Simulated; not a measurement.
# Simulated STM of Pt(110)-(1x2)-Se, hollow site, part 2 of 4

Aim: Tersoff-Hamann images and vacuum spectra of Pt(110)-(1x2)-Se, hollow site.

Plane-wave DFT, PBEsol, built-in PAW (the session's first sound run).

So far, work function, upper face (eV): step 2 (relaxing the slab) 4.80.

## 3. Band densities for the images

This step: plane-wave DFT, PBEsol, built-in PAW; Tersoff-Hamann images.

In the Tersoff-Hamann model the current follows the density of the states between the Fermi level and the bias, at the tip's place. That density is a faint tail, so the mesh is dense, empty bands are added and converged tightly, and narrow windows give the spectrum.

input.yaml

```yaml
crystal:
  lattice:
    - [7.84, 0.0, 0.0]
    - [0.0, 2.7718585823, 0.0]
    - [0.0, 0.0, 23.5700426489]
  atoms:
    - { symbol: Pt, position: [0.0, 0.0, 0.3606272643] }
    - { symbol: Pt, position: [0.5, 0.0, 0.3606272643] }
    - { symbol: Pt, position: [0.25, 0.5, 0.4194277218] }
    - { symbol: Pt, position: [0.75, 0.5, 0.4194277218] }
    - { symbol: Pt, position: [-0.0085782778, 0.0, 0.4781464602] }
    - { symbol: Pt, position: [0.5085782778, 0.0, 0.4781464602] }
    - { symbol: Pt, position: [0.25, 0.5, 0.5333087685] }
    - { symbol: Pt, position: [0.75, 0.5, 0.5457187714] }
    - { symbol: Pt, position: [0.002331252, 0.0, 0.5973663289] }
    - { symbol: Pt, position: [0.497668748, 0.0, 0.5973663289] }
    - { symbol: Se, position: [0.25, 0.5, 0.640851599] }
kpoints:
  mp_grid: { grid: [8, 22, 1] }
hamiltonian:
  xc: pbesol
scf:
  occupations: { method: fermi_dirac, width: 0.05 }
  convergence: { dr2_threshold: 1.0e-09 }
  n_extra_bands: 23
efield:
  axis: 3
  dipole_correction: true
  ramp_position: 0.97
  ramp_width: 0.06
output:
  band_densities:
    - { e_range: [-0.05, 0] }
    - { e_range: [-0.4, 0] }
    - { e_range: [-1.2, 0] }
    - { e_range: [0, 0.05] }
    - { e_range: [0, 0.4] }
    - { e_range: [0, 1.2] }
    - { e_range: [-2.0, -1.8] }
    - { e_range: [-1.8, -1.6] }
    - { e_range: [-1.6, -1.4] }
    - { e_range: [-1.4, -1.2] }
    - { e_range: [-1.2, -1.0] }
    - { e_range: [-1.0, -0.8] }
    - { e_range: [-0.8, -0.6] }
    - { e_range: [-0.6, -0.4] }
    - { e_range: [-0.4, -0.2] }
    - { e_range: [-0.2, 0.0] }
    - { e_range: [0.0, 0.2] }
    - { e_range: [0.2, 0.4] }
    - { e_range: [0.4, 0.6] }
    - { e_range: [0.6, 0.8] }
    - { e_range: [0.8, 1.0] }
    - { e_range: [1.0, 1.2] }
    - { e_range: [1.2, 1.4] }
    - { e_range: [1.4, 1.6] }
    - { e_range: [1.6, 1.8] }
    - { e_range: [1.8, 2.0] }
  band_residual_tolerance: 0.0001
  dos: { projected: true, e_range: [-5, 4] }
  write_potential: true
  write_density: true
  volumetric_format: npy
```

Launch:

```
> dft run input.yaml --threads 4 --pin off --max-ram 6144MiB --backend cpu --events-out ev --progress --plain --runs-dir out
```

Numbers of over 12 decimals in the logs are rounded to 6 here.

Log:

```text
[...]
Crystal: 11 atoms, lattice volume = 512.209 Å³
Basis set: ecut = 420 eV, 10001 PW (Γ)
Bands: 121, of which v1, the nominal top of the filled ones, is band 98 counted from 1 (97 counted from 0)
Symmetry: 4 space group operations
[...]
k-points: 60 of 176
[...]
SCF iter   1: F=—  HF=-129257.662363 eV  |F-HF|=—  |Δ(HF+E_count)|=         —  Δρ=9.91e-3  dr2=4.91e0  ethr=1.77e-3  p=0.037 e·Å  D=1.30e-2 V/Å  ΔV_dip=-0.31 eV  dr2_dipole=1.60e0  V_vac-E_F(+/−)=4.77/5.07 eV  ⟨swp⟩=7.8  Hψ=31091  notcnv=0  defer=399
[...]
SCF iter  14: F=-129257.555908 eV  HF=-129257.555908 eV  |F-HF|=2.33e-10  |Δ(HF+E_count)|=  4.66e-10  Δρ=1.44e-7  dr2=2.76e-10  ethr=1.00e-12  p=0.074 e·Å  D=2.60e-2 V/Å  ΔV_dip=-0.61 eV  dr2_dipole=2.22e-11  V_vac-E_F(+/−)=4.81/5.42 eV  ⟨swp⟩=3.8  Hψ=15673  notcnv=0
SCF 1 converged in 14 iterations: F = -129257.555908 eV  dr2 = 2.76e-10
[...]
SCF converged after 14 iterations
Free energy (F): -129257.555908 eV
[...]
Internal energy: -129257.410069 eV  (E = F + TS)
E sigma→0 (E₀):  -129257.482989 eV
Entropy (-TS):   -0.145839 eV (-13.258 meV/atom)
Fermi energy:    3.833751 eV
Dipole field:    D = 0.025991 V/Å  (p = 0.073572 e·Å, saw-weighted, corrected)
Work function:   Φ+ = 4.8096 eV   Φ− = 5.4222 eV
[...]
--- Band table (eV; the first three rows and the last of 60) ---
  k-point 0: bands = [... 94 lower, 3.4425, 3.5041, 3.5234, 3.5715, 3.6596, 3.7329, 3.7828, 3.8649, ... 19 higher]
  k-point 1: bands = [... 94 lower, 3.3566, 3.4447, 3.4869, 3.5944, 3.7032, 3.7427, 3.7865, 3.8786, ... 19 higher]
  k-point 2: bands = [... 94 lower, 3.2646, 3.3135, 3.3876, 3.4458, 3.6993, 3.8537, 3.8792, 4.0256, ... 19 higher]
  k-point 59: bands = [... 94 lower, 4.0411, 4.0883, 4.2097, 4.6385, 4.7213, 5.8978, 5.9381, 5.9544, ... 19 higher]
--- Band densities, each state counted as filled ---
  window                                       electrons  max residual (eV)  cut levels
  e_range: [-0.05, 0]                           1.056818             4.8e-6           0
  e_range: [-0.4, 0]                            7.511364             4.8e-6           0
  e_range: [-1.2, 0]                           20.613636             4.8e-6           0
  e_range: [0, 0.05]                            0.875000             8.1e-6           0
  e_range: [0, 0.4]                             5.420455             3.7e-5           0
  e_range: [0, 1.2]                             8.931818             4.9e-5           0
  e_range: [-2, -1.8]                           3.022727             1.7e-6           0
  e_range: [-1.8, -1.6]                         3.056818             1.7e-6           0
  e_range: [-1.6, -1.4]                         3.386364             1.8e-6           0
  e_range: [-1.4, -1.2]                         3.159091             1.8e-6           0
  e_range: [-1.2, -1]                           3.011364             1.8e-6           0
  e_range: [-1, -0.8]                           2.886364             1.8e-6           0
  e_range: [-0.8, -0.6]                         3.465909             1.7e-6           0
  e_range: [-0.6, -0.4]                         3.738636             1.9e-6           0
  e_range: [-0.4, -0.2]                         3.647727             1.8e-6           0
  e_range: [-0.2, 0]                            3.863636             4.8e-6           0
  e_range: [0, 0.2]                             3.193182             3.6e-5           0
  e_range: [0.2, 0.4]                           2.227273             3.7e-5           0
  e_range: [0.4, 0.6]                           1.090909             3.8e-5           0
  e_range: [0.6, 0.8]                           1.136364             4.7e-5           0
  e_range: [0.8, 1]                             0.704545             4.0e-5           0
  e_range: [1, 1.2]                             0.579545             4.9e-5           0
  e_range: [1.2, 1.4]                           0.704545             3.2e-5           0
  e_range: [1.4, 1.6]                           0.727273             4.6e-5           0
  e_range: [1.6, 1.8]                           0.636364             4.3e-5           0
  e_range: [1.8, 2]                             0.784091             3.6e-5           0
```

The job ended after 1.9 min (4 threads of AMD EPYC 9R14 (Zen 4), shared host; peak memory 4.1 GiB; 7.6 min of CPU time).

The column dr2 measures how far the density is from self-consistency, as an energy; F and HF (Harris–Foulkes) agree once it is small.

This step gave:

| Property | Result |
| --- | --- |
| energy at zero smearing | -129257.4830 eV |
| work function, upper face | 4.810 eV |
| work function, lower face | 5.422 eV |
| dipole along the normal | 0.07357 e·Å |
| decay constant at -0.05 V | 1.272 Å⁻¹ |
| decay constant at -0.4 V | 1.273 Å⁻¹ |
| decay constant at -1.2 V | 1.284 Å⁻¹ |
| decay constant at +0.05 V | 1.249 Å⁻¹ |
| decay constant at +0.4 V | 1.242 Å⁻¹ |
| decay constant at +1.2 V | 1.176 Å⁻¹ |
| step between the vacuum levels | -0.6126 eV |

Tip height over the top atom over a1 and a2. Constant current at the density 6.705e-07 e/Å^3, sample bias +0.05 V.

Ten even steps from '0' (3.25 Å) to '9' (3.81 Å):
```
124578999864311000000000000
124578999865311000000000000
124678999865310000000000000
124678999865310000000000000
124678999875310000000000000
124679999875310000000000000
124679999875310000000000000
124679999875310000000000000
124679999875310000000000000
124689999875310000000000000
124679999875310000000000000
124679999875310000000000000
124679999875310000000000000
124679999875310000000000000
124678999875310000000000000
124678999865310000000000000
124678999865310000000000000
124578999865311000000000000
124578999864311000000000000
124578999864311000000000000
```
Columns: a1 from 0 to 0.963; rows upwards: a2 from 0 to 0.95.

Tip height over the top atom over a1 and a2. Constant current at the density 7.338e-06 e/Å^3, sample bias +0.4 V.

Ten even steps from '0' (3.01 Å) to '9' (3.81 Å):
```
456789999987643321100001223
456789999987643321100001223
456789999987643321100001223
456789999987643321000001123
456789999987643321000001123
456789999987643221000001123
456789999987643221000001123
456789999987643221000001123
456789999987643221000001123
456789999987643221000001123
456789999987643221000001123
456789999987643221000001123
456789999987643221000001123
456789999987643221000001123
456789999987643321000001123
456789999987643321000001123
456789999987643321100001223
456789999987643321100001223
456789999987643321100001223
456789999987643321100001223
```
Columns: a1 from 0 to 0.963; rows upwards: a2 from 0 to 0.95.

Tip height over the top atom over a1 and a2. Constant current at the density 3.396e-05 e/Å^3, sample bias +1.2 V.

Ten even steps from '_' (2.73 Å) to '@' (3.86 Å):
```
++**##%%%%@@@@@@@@@@%%##****++--::::..________..::--==
++**##%%%%@@@@@@@@@@%%####**++--::::..________..::--==
++**##%%%%@@@@@@@@@@%%####**++--::::..________..::--==
++**##%%%%@@@@@@@@@@%%####**++--::....________..::--==
++**##%%@@@@@@@@@@@@%%%%##**++==::....________..::--==
++**##%%@@@@@@@@@@@@%%%%##**++==::....________..::--==
++**##%%@@@@@@@@@@@@%%%%##**++==::....________..::--==
++**##%%@@@@@@@@@@@@%%%%##**++==::....________..::--==
++**##%%@@@@@@@@@@@@%%%%##**++==::..__________..::--==
++**##%%@@@@@@@@@@@@%%%%##**++==::..__________..::--==
++**##%%@@@@@@@@@@@@%%%%##**++==::..__________..::--==
++**##%%@@@@@@@@@@@@%%%%##**++==::....________..::--==
++**##%%@@@@@@@@@@@@%%%%##**++==::....________..::--==
++**##%%@@@@@@@@@@@@%%%%##**++==::....________..::--==
++**##%%@@@@@@@@@@@@%%%%##**++==::....________..::--==
++**##%%%%@@@@@@@@@@%%####**++--::....________..::--==
++**##%%%%@@@@@@@@@@%%####**++--::::..________..::--==
++**##%%%%@@@@@@@@@@%%####**++--::::..________..::--==
++**##%%%%@@@@@@@@@@%%##****++--::::..________..::--==
++**##%%%%@@@@@@@@@@%%##****==--::::..________..::--==
```
Columns: a1 from 0 to 0.963; rows upwards: a2 from 0 to 0.95.

Tip height over the top atom over a1 and a2. Constant current at the density 6.306e-06 e/Å^3, sample bias -0.4 V.

Ten even steps from '_' (3.16 Å) to '@' (3.76 Å):
```
==++**##%%@@@@@@@@@@%%##**++==--::::..______....::----
==++**##%%@@@@@@@@@@%%##++++==--::::..______....::----
==++**##%%@@@@@@@@@@%%##++====--::::..______....::----
==++**##%%@@@@@@@@%%%%**++==----::....______....::::--
==++**##%%@@@@@@@@%%##**++==----::....________..::::--
--==**##%%@@@@@@@@%%##**++==--::::....________....::--
--==++##%%@@@@@@@@%%##**++==--::::..__________....::--
--==++##%%@@@@@@@@%%##**++==--::::..__________....::::
--==++##%%@@@@@@@@%%##**++==--::....__________....::::
--==++##%%@@@@@@@@%%##**++==--::....__________....::::
--==++##%%@@@@@@@@%%##**++==--::....__________....::::
--==++##%%@@@@@@@@%%##**++==--::::..__________....::::
--==++##%%@@@@@@@@%%##**++==--::::..__________....::--
--==**##%%@@@@@@@@%%##**++==--::::....________....::--
==++**##%%@@@@@@@@%%##**++==----::....________..::::--
==++**##%%@@@@@@@@%%%%**++==----::....______....::::--
==++**##%%@@@@@@@@@@%%##++====--::::..______....::----
==++**##%%@@@@@@@@@@%%##++++==--::::..______....::----
==++**##%%@@@@@@@@@@%%##**++==--::::..______....::----
==++**##%%@@@@@@@@@@%%##**++==--::::....____....::----
```
Columns: a1 from 0 to 0.963; rows upwards: a2 from 0 to 0.95.

Density over a1 and a2. Constant height 3.5 Å over the top atom, sample bias -1.2 V.

Values in units of 1e-5 e/Å³, 12 rows by 16 columns, each cell a mean:
```
1.3 1.8 2.4 2.9 3.0 2.7 2.1 1.6 1.2 0.9 0.7 0.6 0.6 0.6 0.8 1.0
1.3 1.8 2.3 2.9 3.1 2.7 2.1 1.5 1.2 0.9 0.7 0.6 0.5 0.6 0.8 1.0
1.3 1.7 2.3 2.9 3.1 2.7 2.1 1.5 1.1 0.9 0.7 0.6 0.5 0.6 0.8 1.0
1.3 1.7 2.3 3.0 3.1 2.7 2.1 1.5 1.1 0.8 0.7 0.6 0.5 0.6 0.7 0.9
1.2 1.7 2.3 3.0 3.1 2.7 2.1 1.5 1.1 0.8 0.6 0.5 0.5 0.6 0.7 0.9
1.2 1.7 2.3 3.0 3.1 2.7 2.1 1.5 1.1 0.8 0.6 0.5 0.5 0.6 0.7 0.9
1.2 1.7 2.3 3.0 3.1 2.7 2.1 1.5 1.1 0.8 0.6 0.5 0.5 0.6 0.7 0.9
1.2 1.7 2.3 3.0 3.1 2.7 2.1 1.5 1.1 0.8 0.7 0.6 0.5 0.6 0.7 0.9
1.3 1.7 2.3 2.9 3.1 2.7 2.1 1.5 1.1 0.9 0.7 0.6 0.5 0.6 0.7 0.9
1.3 1.8 2.3 2.9 3.1 2.7 2.1 1.5 1.2 0.9 0.7 0.6 0.5 0.6 0.8 1.0
1.3 1.8 2.4 2.9 3.0 2.7 2.1 1.6 1.2 0.9 0.7 0.6 0.6 0.6 0.8 1.0
1.3 1.8 2.4 2.9 3.0 2.7 2.1 1.6 1.2 0.9 0.7 0.6 0.6 0.6 0.8 1.0
```
Columns: a1 from 0 to 0.963; rows upwards: a2 from 0 to 0.95.

The local density of states 4 A over the top atom by energy, zero at the Fermi level; values in e/(Å³ eV):

```
energy (eV)  mean over the cell  over Se (atom 11)  over Pt (atom 9)
      -1.90              1.7e-6             3.5e-6            1.5e-6
      -1.70              2.2e-6             6.1e-6            1.5e-6
      -1.50              2.2e-6             6.0e-6            1.3e-6
      -1.30              1.8e-6             3.7e-6            1.5e-6
      -1.10              2.0e-6             4.6e-6            1.6e-6
      -0.90              3.6e-6             8.5e-6            2.8e-6
      -0.70              4.0e-6             9.2e-6            3.0e-6
      -0.50              2.1e-6             2.5e-6            2.5e-6
      -0.30              3.9e-6             5.6e-6            4.0e-6
      -0.10              5.0e-6             1.0e-5            3.6e-6
      -0.03              4.5e-6             7.9e-6            3.2e-6
       0.03              3.8e-6             8.0e-6            2.7e-6
       0.10              4.2e-6             8.5e-6            3.2e-6
       0.30              6.4e-6             1.4e-5            5.1e-6
       0.50              1.2e-5             3.1e-5            8.7e-6
       0.70              1.1e-5             2.7e-5            8.7e-6
       0.90              9.9e-6             2.3e-5            7.7e-6
       1.10              8.3e-6             1.5e-5            7.7e-6
       1.30              1.1e-5             2.0e-5            9.9e-6
       1.50              1.3e-5             2.7e-5            1.2e-5
       1.70              2.1e-5             3.9e-5            1.7e-5
       1.90              2.3e-5             5.2e-5            1.7e-5
```

States from 0 to 0.05 eV. Planar mean of the window's density against height over the top atom:

```
height over the top atom (Å)  planar mean of the window's density (e/Å³)
                        1.50                                      9.8e-5
                        1.75                                      5.3e-5
                        2.00                                      2.8e-5
                        2.25                                      1.5e-5
                        2.50                                      8.2e-6
                        2.75                                      4.4e-6
                        3.00                                      2.3e-6
                        3.25                                      1.3e-6
                        3.50                                      6.7e-7
                        3.75                                      3.6e-7
                        4.00                                      1.9e-7
                        4.25                                      1.0e-7
                        4.50                                      5.5e-8
                        4.75                                      3.0e-8
                        5.00                                      1.6e-8
                        5.25                                      8.6e-9
                        5.50                                      4.7e-9
                        5.75                                      2.5e-9
                        6.00                                      1.4e-9
                        6.25                                     7.5e-10
                        6.50                                     4.1e-10
                        6.75                                     2.3e-10
```

Projected DOS per atom over height of the atomic layer and energy from the Fermi level. Layers: Pt2 Pt2 Pt2 Pt2 Pt2 Se from below.

Values in states/eV, 22 rows by 6 columns, each cell a mean:
```
0.14 0.18 0.19 0.24 0.49 0.24
0.19 0.19 0.17 0.20 0.23 0.18
0.22 0.21 0.18 0.21 0.25 0.50
0.24 0.23 0.18 0.20 0.24 0.39
0.26 0.27 0.22 0.23 0.25 0.33
0.29 0.31 0.22 0.25 0.27 0.37
0.27 0.27 0.24 0.24 0.26 0.36
0.30 0.28 0.26 0.35 0.31 0.57
0.54 0.52 0.53 0.63 0.60 0.79
2.06 1.73 1.84 1.18 1.01 0.41
2.57 1.63 1.79 1.48 1.56 0.40
2.27 1.48 0.99 1.64 1.59 0.34
1.98 1.29 1.09 1.38 1.75 0.28
2.03 1.34 1.35 1.32 1.75 0.37
2.41 0.97 1.51 1.06 2.05 0.42
1.73 1.16 0.99 1.06 1.42 0.51
1.73 1.19 1.21 1.33 1.41 0.38
1.99 1.82 2.01 1.43 2.01 0.28
1.48 1.64 1.57 1.79 1.84 0.54
1.28 1.80 1.33 1.69 1.54 0.41
1.36 1.94 1.28 1.88 1.50 0.35
0.60 1.17 1.07 1.10 1.03 0.78
```
Columns: height of the atomic layer (Å) from 8.5 to 15.1 (not evenly spaced); rows upwards: energy from the Fermi level (eV) from -4.97 to 3.92.

Band density in the ca plane at fractional y = 0.500, with atoms of Pt and Se within 0.2 Å of it.

Values in units of 1e-2 Å⁻³, 11 rows by 16 columns, each cell a mean:
```
0.1 0.1 0.1 0.1 0.1 0.1 0.1 0.1 0.1 0.0 0.0 0.0 0.0 0.0 0.0 0.0
0.1 0.1 0.5 1.7 0.2 0.4 0.8 0.2 0.0 0.0 0.0 0.0 0.0 0.0 0.0 0.0
0.0 0.0 1.0 3.1 0.5 0.8 2.2 0.4 0.0 0.0 0.0 0.0 0.0 0.0 0.0 0.0
0.0 0.1 0.7 2.4 0.3 0.6 1.2 0.2 0.0 0.0 0.0 0.0 0.0 0.0 0.0 0.0
0.1 0.1 0.1 0.2 0.1 0.1 0.1 0.1 0.1 0.0 0.0 0.0 0.0 0.0 0.0 0.0
0.1 0.2 0.1 0.0 0.1 0.1 0.0 0.1 0.1 0.0 0.0 0.0 0.0 0.0 0.0 0.0
0.0 0.1 0.1 0.4 0.1 0.2 0.2 0.0 0.1 0.1 0.0 0.0 0.0 0.0 0.0 0.0
0.0 0.0 0.7 2.7 0.4 1.4 1.7 0.1 0.1 0.2 0.0 0.0 0.0 0.0 0.0 0.0
0.0 0.0 0.8 3.0 0.4 1.5 1.9 0.1 0.0 0.2 0.0 0.0 0.0 0.0 0.0 0.0
0.0 0.1 0.2 0.7 0.1 0.3 0.4 0.0 0.2 0.1 0.0 0.0 0.0 0.0 0.0 0.0
0.1 0.1 0.1 0.0 0.1 0.1 0.0 0.0 0.1 0.0 0.0 0.0 0.0 0.0 0.0 0.0
```
Columns run along c (16.0 Å, from fractional 0.28 to 0.96 of the cell), rows up along a (7.8 Å). Atoms in or near the plane, at fractional coordinates: Pt at (0.42, 0.25), Pt at (0.42, 0.75), Pt at (0.53, 0.25), Pt at (0.55, 0.75), Se at (0.64, 0.25).

Band density in the ca plane at fractional y = 0.500, with atoms of Pt and Se within 0.2 Å of it.

Ten even steps from '0' (-0.03 Å⁻³) to '9' (0.27 Å⁻³), each cell a mean:
```
11111111101111110011111111000000000000000000
11111111111111111111111111000000000000000000
01111111232111112221111110000000000000000000
00111113675211135453110000000000000000000000
00000125786311146774110000000000000000000000
00000115786311146774110000000000000000000000
00111113675211135453110000000000000000000000
01111111232111112221111110000000000000000000
11111111111111111111111111000000000000000000
11111111101111110011111111000000000000000000
11111111001111110011111111000000000000000000
11111111111111111111111111000000000000000000
11111111111111111111111111100000000000000000
01111112434211134421111111110000000000000000
00111114877311267741111011110000000000000000
00011113795211257631111001110000000000000000
00111114877311267741111111110000000000000000
01111112434211133421111111110000000000000000
11111111111111111111111111100000000000000000
11111111111111111111111111000000000000000000
11111111001111110011111111000000000000000000
```
Columns run along c (16.0 Å, from fractional 0.28 to 0.96 of the cell), rows up along a (7.8 Å). Atoms in or near the plane, at fractional coordinates: Pt at (0.42, 0.25), Pt at (0.42, 0.75), Pt at (0.53, 0.25), Pt at (0.55, 0.75), Se at (0.64, 0.25).

Band density in the ca plane at fractional y = 0.500, with atoms of Pt and Se within 0.2 Å of it.

Values in Å⁻³, 11 rows by 16 columns, each cell a mean:
```
0.01 0.03 0.02 0.02 0.01 0.01 0.02 0.02 0.01 0.00 0.00 0.00 0.00 0.00 0.00 0.00
0.01 0.02 0.07 0.30 0.03 0.09 0.32 0.04 0.01 0.00 0.00 0.00 0.00 0.00 0.00 0.00
0.00 0.01 0.28 0.60 0.14 0.32 0.69 0.17 0.00 0.00 0.00 0.00 0.00 0.00 0.00 0.00
0.00 0.01 0.11 0.40 0.05 0.13 0.43 0.07 0.01 0.00 0.00 0.00 0.00 0.00 0.00 0.00
0.01 0.03 0.02 0.04 0.01 0.02 0.04 0.02 0.01 0.00 0.00 0.00 0.00 0.00 0.00 0.00
0.01 0.03 0.02 0.01 0.02 0.01 0.01 0.02 0.01 0.00 0.00 0.00 0.00 0.00 0.00 0.00
0.01 0.02 0.03 0.08 0.02 0.05 0.05 0.01 0.02 0.01 0.00 0.00 0.00 0.00 0.00 0.00
0.00 0.01 0.17 0.49 0.08 0.29 0.37 0.03 0.02 0.03 0.00 0.00 0.00 0.00 0.00 0.00
0.00 0.01 0.21 0.56 0.10 0.32 0.41 0.03 0.00 0.04 0.00 0.00 0.00 0.00 0.00 0.00
0.01 0.02 0.04 0.15 0.02 0.08 0.10 0.01 0.02 0.01 0.00 0.00 0.00 0.00 0.00 0.00
0.01 0.03 0.02 0.01 0.02 0.01 0.01 0.02 0.01 0.00 0.00 0.00 0.00 0.00 0.00 0.00
```
Columns run along c (16.0 Å, from fractional 0.28 to 0.96 of the cell), rows up along a (7.8 Å). Atoms in or near the plane, at fractional coordinates: Pt at (0.42, 0.25), Pt at (0.42, 0.75), Pt at (0.53, 0.25), Pt at (0.55, 0.75), Se at (0.64, 0.25).

By hand: a state at energy E under a flat barrier decays with κ = 0.512 √(barrier in eV) Å⁻¹. For the window at +0.05 V the mean barrier is 4.81 − (+0.03) = 4.78 eV, so κ = 1.12 Å⁻¹ for states at the zone centre; the fit gives 1.25 Å⁻¹. It is larger, as for states with momentum along the surface, which decay faster.

Over the biases and setpoints the corrugation runs from 0.43 to 1.1 Å.

(Continued in part 3 of 4.)

[Logs are printed without paths, hosts, clocks, repeated set-up lines and the standing remarks that a program may print on its own settings, such as how far it seeks lower states.]

[Hosts, paths, dates, database ids (printed as entryN), source tags and the programs' standing remarks are cut or masked in the printed files.]
